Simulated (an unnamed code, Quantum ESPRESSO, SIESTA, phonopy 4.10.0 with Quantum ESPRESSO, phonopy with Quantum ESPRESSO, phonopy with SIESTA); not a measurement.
**NaMgI3 (Pm-3m): converging finite-displacement phonons**

Aim: how the phonons of NaMgI3 (Pm-3m) from displaced cells move with one setting.

Calculated with Quantum ESPRESSO 7.5; DFT LDA, scalar-relativistic, plane waves, JTH PAW pseudopotentials (first level).

The structure was built from a prototype and need not be the compound's stable phase.

### Step 1. Starting point

The structure is cubic, space group Pm-3m (No. 221). Conventional cell: a = 5.665 Å, b = 5.665 Å, c = 5.665 Å, α = 90.00°, β = 90.00°, γ = 90.00°. Nearest to Na lie 12 I at 4.01 Å. Nearest to Mg lie 6 I at 2.83 Å. Nearest to I lie 2 Mg at 2.83 Å and 4 Na at 4.01 Å. Farther neighbours and most contacts between anions are not listed.

Structure file:

```cif
data_structure
_symmetry_space_group_name_H-M 'P 1'
_symmetry_Int_Tables_number 1
_cell_length_a 5.6648
_cell_length_b 5.6648
_cell_length_c 5.6648
_cell_angle_alpha 90.000
_cell_angle_beta 90.000
_cell_angle_gamma 90.000
_cell_volume 181.78
loop_
_atom_site_label
_atom_site_type_symbol
_atom_site_fract_x
_atom_site_fract_y
_atom_site_fract_z
_atom_site_occupancy
Na1 Na 0.00000 0.00000 0.00000 1
Mg2 Mg 0.50000 0.50000 0.50000 1
I3 I 0.50000 0.50000 0.00000 1
I4 I 0.50000 0.00000 0.50000 1
I5 I 0.00000 0.50000 0.50000 1
```

### Step 2. A probe with smearing

A cheap run with smearing and empty bands tells whether the crystal has a gap, which sets the smearing width and the k meshes later on.

This step: DFT LDA, scalar-relativistic, plane waves, PAW; PAW set soft_1 (unnamed code).

input.yaml reads:

```yaml
crystal:
  lattice:
    - [5.6648, 0.0, 0.0]
    - [0.0, 5.6648, 0.0]
    - [0.0, 0.0, 5.6648]
  atoms:
    - { symbol: Na, position: [0.0, 0.0, 0.0] }
    - { symbol: Mg, position: [0.5, 0.5, 0.5] }
    - { symbol: I, position: [0.5, 0.5, 0.0] }
    - { symbol: I, position: [0.5, 0.0, 0.5] }
    - { symbol: I, position: [0.0, 0.5, 0.5] }
kpoints:
  mp_grid: { grid: [4, 4, 4] }
hamiltonian:
  xc: lda
  pseudopotentials: { kind: paw, paw: { folder: soft_1 }, xc_functional: pbe }
scf:
  occupations: { method: gaussian, width: 0.1 }
output:
  forces: true
  stress: true
  eigenvalues: true
```

Command:

```bash
$ dft run input.yaml --threads 4 --pin off --max-ram 9216MiB --backend cpu --events-out ev --progress --plain --runs-dir out
```

Numbers of over 12 decimals in the logs are rounded to 6 here.

What it wrote:

```text
Engine: dft, x86_64-unknown-linux-gnu
Pseudopotentials: kind: paw
Pseudopotential: Na, paw, valence charge 9, recommended cutoff 420 eV (normal), soft_1/Na.paw
Pseudopotential: Mg, paw, valence charge 10, recommended cutoff 420 eV (normal), soft_1/Mg.paw
Pseudopotential: I, paw, valence charge 17, recommended cutoff 420 eV (normal), soft_1/I.paw
Functional definition: SPW92
  exchange = slater_x
  correlation = pw_c
Crystal: 5 atoms, lattice volume = 181.783 Å³
Basis set: ecut = 420 eV, 3575 PW (Γ)
Bands: 42, of which v1, the nominal top of the filled ones, is band 35 counted from 1 (34 counted from 0)
Symmetry: 48 space group operations
Space group: Pm-3m (ITA 221), of the structure as read, at distance tolerance 5.7e-5 Å
k-points: 10 of 64
Non-local potential: Na, projectors of the file, l = 0: 3, l = 1: 2, l = 2: 1
Non-local potential: Mg, projectors of the file, l = 0: 3, l = 1: 2, l = 2: 1
[...]
--- Forces (eV/Å), atoms counted from 1 ---
  atom   1  Na    -0.00000000     0.00000000     0.00000000
  atom   2  Mg     0.00000000    -0.00000000    -0.00000000
  atom   3  I      0.00000000    -0.00000000     0.00000000
  atom   4  I      0.00000000    -0.00000000     0.00000000
  atom   5  I      0.00000000    -0.00000000     0.00000000
  max |Σ_I F_I| component: 1.24e-28 eV/Å
--- Stress (GPa, compression-positive) ---
       -0.281837       0.000000       0.000000
        0.000000      -0.281837       0.000000
        0.000000      -0.000000      -0.281837
  P = ⅓ Tr σ = -0.2818 GPa (-2.818 kbar)
--- Band table (eV; the first three rows and the last of 10) ---
  k-point 0: bands = [... 31 lower, 3.1219, 3.4836, 3.4836, 3.4836, 5.1835, 6.3259, 9.2228, 9.2228, ... 2 higher]
  k-point 1: bands = [... 31 lower, 2.8789, 2.9728, 3.3806, 3.3806, 5.9927, 7.2274, 9.2059, 9.3968, ... 2 higher]
  k-point 2: bands = [... 31 lower, 2.5398, 2.8369, 3.3637, 3.3637, 7.4798, 7.7617, 8.4911, 9.6362, ... 2 higher]
  k-point 9: bands = [... 31 lower, 2.9856, 4.1005, 4.1005, 4.1005, 6.4055, 8.4551, 8.4551, 8.4551, ... 2 higher]
[key lines of the parts left out:]
SCF converged after 8 iterations
Free energy (F): -25440.645471 eV
Fermi energy:    4.649795 eV
```

Wall time 1.2 s (4 threads of Intel Xeon at 2.70GHz, shared host); peak memory 0.48 GiB; 4 s of CPU time.

Numbers from this step:

| Item | Value |
| --- | --- |
| pressure | -0.2818 GPa |
| gap on the k-mesh | 1.083 eV |
| volume per atom | 36.36 Å³ |

A gap of 1.1 eV opens on this mesh, so the crystal is taken as an insulator; the start stands at -0.28 GPa.

### Step 3. The level's own cell, Quantum ESPRESSO LDA

A level has its own equilibrium cell, which is sought here; levels that aren't relaxed below take the first one's cell. Plane waves with JTH PAW potentials: the basis doesn't move with the atoms and converges with the cutoff.

This step: DFT LDA, scalar-relativistic, plane waves, JTH PAW pseudopotentials (Quantum ESPRESSO 7.5).

relax.py reads:

```python
import os
import numpy as np
from ase.io import read, write
from ase.calculators.espresso import Espresso, EspressoProfile
from ase.constraints import FixSymmetry
from ase.optimize import BFGS
from ase.filters import FrechetCellFilter

def calculator(label):
    return Espresso(profile=EspressoProfile(command='mpirun -n 4 pw.x -nk 4', pseudo_dir=os.path.abspath('pseudo')), directory=label,
                    pseudopotentials={'Na': 'Na.upf', 'Mg': 'Mg.upf', 'I': 'I.upf'}, kpts=(4, 4, 4),
                    input_data=dict(ecutwfc=68.0, ecutrho=340.0, occupations='smearing', smearing='gaussian', degauss=0.002, conv_thr=1e-10,
                                    mixing_beta=0.7, electron_maxstep=200, tprnfor=True, tstress=True, disk_io='none'))

atoms = read('POSCAR')
atoms.set_constraint(FixSymmetry(atoms, symprec=1e-3))
atoms.calc = calculator('relax')
opt = BFGS(FrechetCellFilter(atoms), trajectory='relax.traj')
if not opt.run(fmax=0.002, steps=80):
    raise RuntimeError('relaxation not converged')
print('cell', atoms.cell.cellpar().round(4), 'volume per atom', round(atoms.get_volume() / len(atoms), 4))
```

POSCAR reads:

```
Na Mg I 
 1.0000000000000000
     5.6647999999999996    0.0000000000000000    0.0000000000000000
     0.0000000000000000    5.6647999999999996    0.0000000000000000
     0.0000000000000000    0.0000000000000000    5.6647999999999996
 Na  Mg  I  
   1   1   3
Direct
  0.0000000000000000  0.0000000000000000  0.0000000000000000
  0.5000000000000000  0.5000000000000000  0.5000000000000000
  0.5000000000000000  0.5000000000000000  0.0000000000000000
  0.5000000000000000  0.0000000000000000  0.5000000000000000
  0.0000000000000000  0.5000000000000000  0.5000000000000000
```

Command:

```bash
$ python relax.py
```

What it wrote:

```text
[clock times left out]
Step          Energy          fmax
BFGS:    0   -18362.250056        0.054445
BFGS:    1   -18362.250170        0.052017
BFGS:    2   -18362.251269        0.001222
cell [ 5.6451  5.6451  5.6451 90.     90.     90.    ] volume per atom 35.9781
```

Step by step:

| step | energy less that of the first step (eV) | volume (Å³) |
| --- | --- | --- |
| 1 | 0.0000 | 181.78 |
| 2 | -0.0001 | 181.70 |
| 3 | -0.0012 | 179.89 |

| conventional cell, symmetrised | before | after | change |
| --- | --- | --- | --- |
| a (Å) | 5.665 | 5.645 | -0.3 % |
| b (Å) | 5.665 | 5.645 | -0.3 % |
| c (Å) | 5.665 | 5.645 | -0.3 % |
| volume (Å³/atom) | 36.36 | 35.98 | -1.0 % |

Final coordinates:

```cif
data_structure
_symmetry_space_group_name_H-M 'P 1'
_symmetry_Int_Tables_number 1
_cell_length_a 5.6451
_cell_length_b 5.6451
_cell_length_c 5.6451
_cell_angle_alpha 90.000
_cell_angle_beta 90.000
_cell_angle_gamma 90.000
_cell_volume 179.89
loop_
_atom_site_label
_atom_site_type_symbol
_atom_site_fract_x
_atom_site_fract_y
_atom_site_fract_z
_atom_site_occupancy
Na1 Na 0.00000 0.00000 0.00000 1
Mg2 Mg 0.50000 0.50000 0.50000 1
I3 I 0.50000 0.50000 0.00000 1
I4 I 0.50000 0.00000 0.50000 1
I5 I 0.00000 0.50000 0.50000 1
```

Worked out from the results:

| Property | Result |
| --- | --- |
| volume per atom | 35.98 Å³ |

The cutoff is raised for this step, since the stress converges more slowly than the forces and a low one would shrink the cell.

### Step 4. Displaced cells, Quantum ESPRESSO LDA (own cell)

At the zone centre all cells move alike, so single atoms of the unit cell are moved, by 0.02 Å along the few directions that symmetry leaves unlike. A plane-wave run of another program serves as the yardstick of the series.

forces.py reads:

```python
import os
import numpy as np
from ase.io import read, write
from ase.calculators.espresso import Espresso, EspressoProfile
from glob import glob

def calculator(label):
    return Espresso(profile=EspressoProfile(command='mpirun -n 4 pw.x -nk 4', pseudo_dir=os.path.abspath('pseudo')), directory=label,
                    pseudopotentials={'Na': 'Na.upf', 'Mg': 'Mg.upf', 'I': 'I.upf'}, kpts=(4, 4, 4),
                    input_data=dict(ecutwfc=50.0, ecutrho=250.0, occupations='smearing', smearing='gaussian', degauss=0.002, conv_thr=1e-10,
                                    mixing_beta=0.7, electron_maxstep=200, tprnfor=True, tstress=False, disk_io='none'))

forces = []
for name in sorted(glob('POSCAR-*')):
    atoms = read(name, format='vasp')
    atoms.calc = calculator(name.replace('POSCAR', 'disp'))
    forces.append(atoms.get_forces())
    print(name, 'energy', round(atoms.get_potential_energy(), 6), 'eV  largest force', round(float(abs(forces[-1]).max()), 5), 'eV/A', flush=True)
np.save('forces.npy', np.array(forces))
```

POSCAR reads:

```
Na Mg I 
 1.0000000000000000
     5.6450726000000007    0.0000000000000000    0.0000000000000000
     0.0000000000000000    5.6450726000000007    0.0000000000000000
     0.0000000000000000    0.0000000000000000    5.6450726000000007
 Na  Mg  I  
   1   1   3
Direct
  0.0000000000000000  0.0000000000000000  0.0000000000000000
  0.4999999999999999  0.4999999999999999  0.4999999999999999
  0.4999999999999999  0.4999999999999999  0.0000000000000000
  0.4999999999999999  0.0000000000000000  0.4999999999999999
  0.0000000000000000  0.4999999999999999  0.4999999999999999
```

displace.py reads:

```python
import phonopy
from phonopy.interface.calculator import read_crystal_structure, write_supercells_with_displacements

cell, info = read_crystal_structure('POSCAR', interface_mode='vasp')
ph = phonopy.Phonopy(cell, supercell_matrix=[1, 1, 1], primitive_matrix='P')
ph.generate_displacements(distance=0.02)
write_supercells_with_displacements('vasp', ph.supercell, ph.supercells_with_displacements)
ph.save('phonopy_disp.yaml')
print(len(ph.supercells_with_displacements), 'displaced supercells of', len(ph.supercell), 'atoms')
```

Command:

```bash
$ python displace.py
$ python forces.py
```

What it wrote:

```text
POSCAR-001 energy -18362.197448 eV  largest force 0.00996 eV/A
POSCAR-002 energy -18362.196844 eV  largest force 0.06678 eV/A
POSCAR-003 energy -18362.196799 eV  largest force 0.07689 eV/A
```

The largest force components lie between 0.0100 and 0.077 eV/Å. The forces are taken at 50 Ry, well under the cutoff of the relaxation, so they carry a larger basis error.

### Step 5. From forces to phonons, Quantum ESPRESSO LDA (own cell)

Forces over shifts give the constants, symmetry fills in the rest, and the drift of the forces is removed so that the acoustic modes vanish at Γ.

phonons.py reads:

```python
import numpy as np
import phonopy

ph = phonopy.load('phonopy_disp.yaml', produce_fc=False, is_nac=False)
f = np.load('forces.npy')
ph.forces = f - f.mean(axis=1, keepdims=True)
ph.produce_force_constants()
ph.symmetrize_force_constants()
ph.run_qpoints([[0, 0, 0]])
print('THz', np.round(ph.qpoints.frequencies[0], 3))
ph.set_irreps([0, 0, 0], degeneracy_tolerance=0.05)
ph.show_irreps()
```

Command:

```bash
$ python phonons.py
```

What it wrote:

```text
THz [-2.426 -2.426 -2.426 -0.595 -0.595 -0.595 -0.    -0.     0.     1.489
  1.489  1.489  5.893  5.893  5.893]

-------------------------------
  Irreducible representations
-------------------------------
q-point: [0. 0. 0.]
Point group: m-3m
Point group at q-point: m-3m

Original rotation matrices:

     1         2         3         4         5         6
 --------  --------  --------  --------  --------  --------
  1  0  0  -1  0  0   0 -1  0   0  1  0  -1  0  0   1  0  0
  0  1  0   0 -1  0   1  0  0  -1  0  0   0 -1  0   0  1  0
  0  0  1   0  0 -1   0  0  1   0  0 -1   0  0  1   0  0 -1

     7         8         9        10        11        12
 --------  --------  --------  --------  --------  --------
  0  1  0   0 -1  0   1  0  0  -1  0  0   0 -1  0   0  1  0
 -1  0  0   1  0  0   0 -1  0   0  1  0  -1  0  0   1  0  0
  0  0  1   0  0 -1   0  0 -1   0  0  1   0  0 -1   0  0  1

    13        14        15        16        17        18
 --------  --------  --------  --------  --------  --------
 -1  0  0   1  0  0   0  1  0   0 -1  0   0  0  1   0  0 -1
  0  1  0   0 -1  0   1  0  0  -1  0  0   1  0  0  -1  0  0
  0  0 -1   0  0  1   0  0 -1   0  0  1   0  1  0   0 -1  0

    19        20        21        22        23        24
 --------  --------  --------  --------  --------  --------
  0  0  1   0  0 -1   0  0  1   0  0 -1   0  0  1   0  0 -1
  0 -1  0   0  1  0  -1  0  0   1  0  0   0  1  0   0 -1  0
  1  0  0  -1  0  0   0 -1  0   0  1  0  -1  0  0   1  0  0

    25        26        27        28        29        30
 --------  --------  --------  --------  --------  --------
  0  0 -1   0  0  1   0  0 -1   0  0  1   0  0 -1   0  0  1
  1  0  0  -1  0  0   0 -1  0   0  1  0  -1  0  0   1  0  0
  0 -1  0   0  1  0  -1  0  0   1  0  0   0  1  0   0 -1  0

    31        32        33        34        35        36
 --------  --------  --------  --------  --------  --------
  0  0 -1   0  0  1   0  1  0   0 -1  0   1  0  0  -1  0  0
[...]
37        38        39        40        41        42
 --------  --------  --------  --------  --------  --------
[...]
43        44        45        46        47        48
 --------  --------  --------  --------  --------  --------
[...]
Transformation matrix:

 1.000  0.000  0.000
 0.000  1.000  0.000
 0.000  0.000  1.000

Rotation matrices after transformation matrix:

     E         i        C4        S4       C4^2       sgh
 --------  --------  --------  --------  --------  --------
[...]
C4        S4       C4^2       sgh       C2        sgd
 --------  --------  --------  --------  --------  --------
[...]
C4^2       sgh       C2        sgd       C3        S6
 --------  --------  --------  --------  --------  --------
[...]
C2        sgd       C3        S6        C4        S4
 --------  --------  --------  --------  --------  --------
[...]
C3        S6        C2        sgd       C3        S6
 --------  --------  --------  --------  --------  --------
[...]
C4        S4        C3        S6        C4        S4
 --------  --------  --------  --------  --------  --------
[...]
0  1  0   0 -1  0   0  0  1   0  0 -1   0  0  1   0  0 -1
  1  0  0  -1  0  0   1  0  0  -1  0  0   0 -1  0   0  1  0

    C3        S6        C2        sgd       C3        S6
 --------  --------  --------  --------  --------  --------
  0 -1  0   0  1  0  -1  0  0   1  0  0   0 -1  0   0  1  0
  0  0  1   0  0 -1   0  0  1   0  0 -1   0  0 -1   0  0  1
 -1  0  0   1  0  0   0  1  0   0 -1  0   1  0  0  -1  0  0

    C2        sgd       C3        S6        C4        S4
 --------  --------  --------  --------  --------  --------
 -1  0  0   1  0  0   0  1  0   0 -1  0   1  0  0  -1  0  0
  0  0 -1   0  0  1   0  0 -1   0  0  1   0  0 -1   0  0  1
  0 -1  0   0  1  0  -1  0  0   1  0  0   0  1  0   0 -1  0

Character table:

  1 (  -2.426): T1u
    ( 3,   0.0) ( 3, 180.0) ( 1,   0.0) ( 1, 180.0) ( 1, 180.0) ( 1,   0.0)
    ( 1,   0.0) ( 1, 180.0) ( 1, 180.0) ( 1,   0.0) ( 1, 180.0) ( 1,   0.0)
    ( 1, 180.0) ( 1,   0.0) ( 1, 180.0) ( 1,   0.0) ( 0,   0.0) ( 0,   0.0)
    ( 1, 180.0) ( 1,   0.0) ( 0,   0.0) ( 0,   0.0) ( 1,   0.0) ( 1, 180.0)
    ( 0,   0.0) ( 0,   0.0) ( 1, 180.0) ( 1,   0.0) ( 0,   0.0) ( 0,   0.0)
    ( 1,   0.0) ( 1, 180.0) ( 0,   0.0) ( 0,   0.0) ( 1,   0.0) ( 1, 180.0)
    ( 0,   0.0) ( 0,   0.0) ( 1, 180.0) ( 1,   0.0) ( 0,   0.0) ( 0,   0.0)
    ( 1, 180.0) ( 1,   0.0) ( 0,   0.0) ( 0,   0.0) ( 1,   0.0) ( 1, 180.0)

  4 (  -0.595): T2u
    ( 3,   0.0) ( 3, 180.0) ( 1, 180.0) ( 1,   0.0) ( 1, 180.0) ( 1,   0.0)
    ( 1, 180.0) ( 1,   0.0) ( 1, 180.0) ( 1,   0.0) ( 1,   0.0) ( 1, 180.0)
    ( 1, 180.0) ( 1,   0.0) ( 1,   0.0) ( 1, 180.0) ( 0,   0.0) ( 0,   0.0)
    ( 1,   0.0) ( 1, 180.0) ( 0,   0.0) ( 0,   0.0) ( 1, 180.0) ( 1,   0.0)
    ( 0,   0.0) ( 0,   0.0) ( 1,   0.0) ( 1, 180.0) ( 0,   0.0) ( 0,   0.0)
    ( 1, 180.0) ( 1,   0.0) ( 0,   0.0) ( 0,   0.0) ( 1, 180.0) ( 1,   0.0)
    ( 0,   0.0) ( 0,   0.0) ( 1,   0.0) ( 1, 180.0) ( 0,   0.0) ( 0,   0.0)
    ( 1,   0.0) ( 1, 180.0) ( 0,   0.0) ( 0,   0.0) ( 1, 180.0) ( 1,   0.0)

  7 (  -0.000): T1u
[...]
10 (   1.489): T1u
[...]
13 (   5.893): T1u
    ( 3,   0.0) ( 3, 180.0) ( 1,   0.0) ( 1, 180.0) ( 1, 180.0) ( 1,   0.0)
    ( 1,   0.0) ( 1, 180.0) ( 1, 180.0) ( 1,   0.0) ( 1, 180.0) ( 1,   0.0)
    ( 1, 180.0) ( 1,   0.0) ( 1, 180.0) ( 1,   0.0) ( 0,   0.0) ( 0,   0.0)
    ( 1, 180.0) ( 1,   0.0) ( 0,   0.0) ( 0,   0.0) ( 1,   0.0) ( 1, 180.0)
    ( 0,   0.0) ( 0,   0.0) ( 1, 180.0) ( 1,   0.0) ( 0,   0.0) ( 0,   0.0)
    ( 1,   0.0) ( 1, 180.0) ( 0,   0.0) ( 0,   0.0) ( 1,   0.0) ( 1, 180.0)
    ( 0,   0.0) ( 0,   0.0) ( 1, 180.0) ( 1,   0.0) ( 0,   0.0) ( 0,   0.0)
    ( 1, 180.0) ( 1,   0.0) ( 0,   0.0) ( 0,   0.0) ( 1,   0.0) ( 1, 180.0)
```

Worked out from the results:

```yaml
highest_optical_zone_centre_mode_no_lo_to_term: 196.6 cm⁻¹
lowest_optical_zone_centre_mode: -80.91 cm⁻¹
```

No LO-TO term; unit eigenvectors of the mass-weighted matrix. The modes at Γ (shares of kinetic energy by element, %) (negative means imaginary):

| mode | frequency (cm⁻¹) | symmetry | Na % | Mg % | I % |
| --- | --- | --- | --- | --- | --- |
| 1 | -80.9 | T1u | 91 | 0 | 9 |
| 2 | -80.9 | T1u | 91 | 0 | 9 |
| 3 | -80.9 | T1u | 91 | 0 | 9 |
| 4 | -19.9 | T2u | 0 | 0 | 100 |
| 5 | -19.9 | T2u | 0 | 0 | 100 |
| 6 | -19.9 | T2u | 0 | 0 | 100 |
| 7 | 0.0 | T1u | 5 | 6 | 89 |
| 8 | 0.0 | T1u | 5 | 6 | 89 |
| 9 | 0.0 | T1u | 5 | 6 | 89 |
| 10 | 49.7 | T1u | 3 | 23 | 74 |
| 11 | 49.7 | T1u | 3 | 23 | 74 |
| 12 | 49.7 | T1u | 3 | 23 | 74 |
| 13 | 196.6 | T1u | 0 | 71 | 29 |
| 14 | 196.6 | T1u | 0 | 71 | 29 |
| 15 | 196.6 | T1u | 0 | 71 | 29 |

Displacements in mode 1 (-80.9 cm⁻¹), the largest set to 1:
```
Na1  1.00  0.00  0.00
Mg2  0.04  0.00  0.00
I3  -0.09  0.00  0.00
I4  -0.09  0.00  0.00
I5   0.00  0.00  0.00
```

Displacements in mode 4 (-19.9 cm⁻¹), the largest set to 1:
```
Na1  0.00  0.00  0.00
Mg2  0.00  0.00  0.00
I3   0.68 -0.19  0.00
I4  -0.68  0.00 -1.00
I5   0.00  0.19  1.00
```

The lowest optical mode at Γ is imaginary, 81i cm⁻¹.

### Step 6. Forces on displaced atoms, energy shift 0.001 Ry

The energy shift sets how far the orbitals reach: a small one means longer, softer and dearer orbitals. Strictly confined atomic orbitals (DZ) keep the basis small; forces then carry an error of the basis and a ripple from the real-space grid.

This step: DFT LDA, numerical atomic orbitals (DZ), PseudoDojo norm-conserving pseudopotentials converted to PSML (SIESTA 5.4.2).

forces.py reads:

```python
import os
import numpy as np
from ase.io import read, write
from ase.units import Rydberg
from ase.calculators.siesta import Siesta
from ase.calculators.siesta.parameters import Species
from glob import glob

def calculator(label):
    return Siesta(label='siesta', directory=label, command='mpirun -n 4 siesta < PREFIX.fdf > PREFIX.out', xc='PW92', basis_set='DZ',
                  energy_shift=0.001 * Rydberg, mesh_cutoff=800 * Rydberg, spin='non-polarized', pseudo_path=os.path.abspath('pseudo'), symlink_pseudos=True,
                  species=[Species(symbol=e, basis_set='DZ', pseudopotential=e + '.psml') for e in ['Na', 'Mg', 'I']],
                  fdf_arguments={'kgrid.MonkhorstPack': ['4 0 0 0.0', '0 4 0 0.0', '0 0 4 0.0'], 'SCF.DM.Tolerance': 1e-6, 'MaxSCFIterations': 200, 'SCF.MustConverge': True,
                                 'ElectronicTemperature': '0.01 eV', 'SCF.Mixer.Weight': 0.2, 'SCF.Mixer.History': 8, 'Diag.ParallelOverK': True,
                                 'Grid.CellSampling': ['0.5 0.5 0.0', '0.5 0.0 0.5', '0.0 0.5 0.5']})

forces = []
for name in sorted(glob('POSCAR-*')):
    atoms = read(name, format='vasp')
    atoms.calc = calculator(name.replace('POSCAR', 'disp'))
    forces.append(atoms.get_forces())
    print(name, 'energy', round(atoms.get_potential_energy(), 6), 'eV  largest force', round(float(abs(forces[-1]).max()), 5), 'eV/A', flush=True)
np.save('forces.npy', np.array(forces))
```

POSCAR is that of step 4.

displace.py is that of step 4.

Command:

```bash
$ python displace.py
$ python forces.py
```

What it wrote:

```text
POSCAR-001 energy -3919.120215 eV  largest force 0.00693 eV/A
POSCAR-002 energy -3919.118963 eV  largest force 0.13574 eV/A
POSCAR-003 energy -3919.11923 eV  largest force 0.12869 eV/A
```

The largest force components lie between 0.0069 and 0.14 eV/Å.

(Part 1 of 3 ends here.)

[Host names and launcher messages were left out of these logs when they were recorded.]

[Logs are printed without paths, hosts, clocks, repeated set-up lines and the standing remarks that a program may print on its own settings, such as how far it seeks lower states.]

[Hosts, paths, dates, database ids (printed as entryN), source tags and the programs' standing remarks are cut or masked in the printed files.]
